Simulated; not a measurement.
```json
{"subject": "HgH2 (model cell, started as CdI2 type): relaxing the cell for a phonon run", "lattice_ang": [[3.2683, -0.0, 0.0], [-1.6342, 2.8305, -0.0], [0.0, -0.0, 5.4058]], "atoms": [["Hg", 0.0, 1.0, 0.0], ["H", 0.3333, 0.6667, 0.1736], ["H", 0.6667, 0.3333, 0.8264]], "method": "DFT PBE, scalar-relativistic, plane waves, PAW", "program": "unnamed code", "settings_of_one_run": "cutoff 420 eV, 12×12×8 k-mesh, Methfessel-Paxton occupations, smearing width 0.15 eV", "cost": "4 runs, 16 s in all on 4 threads of Intel Xeon Platinum 8488C (Sapphire Rapids), shared host (the runs of this entry)", "notes": "The structure was built from a prototype and need not be the compound’s stable phase. Spin-orbit coupling is left out, which can matter for the heavy elements here. The starting cell was built on a prototype and not taken from a measurement, so the phase need not exist.", "results": {"space_group_after_relaxation_within_0p01_a": "P-3m1", "lattice_constant_a": "3.268 Å", "lattice_constant_b": "3.268 Å", "lattice_constant_c": "5.406 Å", "volume_per_atom": "16.7 Å³"}}
```

[Logs are printed without paths, hosts, clocks, repeated set-up lines and the standing remarks that a program may print on its own settings, such as how far it seeks lower states.]

[Hosts, paths, dates, database ids (printed as entryN), source tags and the programs' standing remarks are cut or masked in the printed files.]
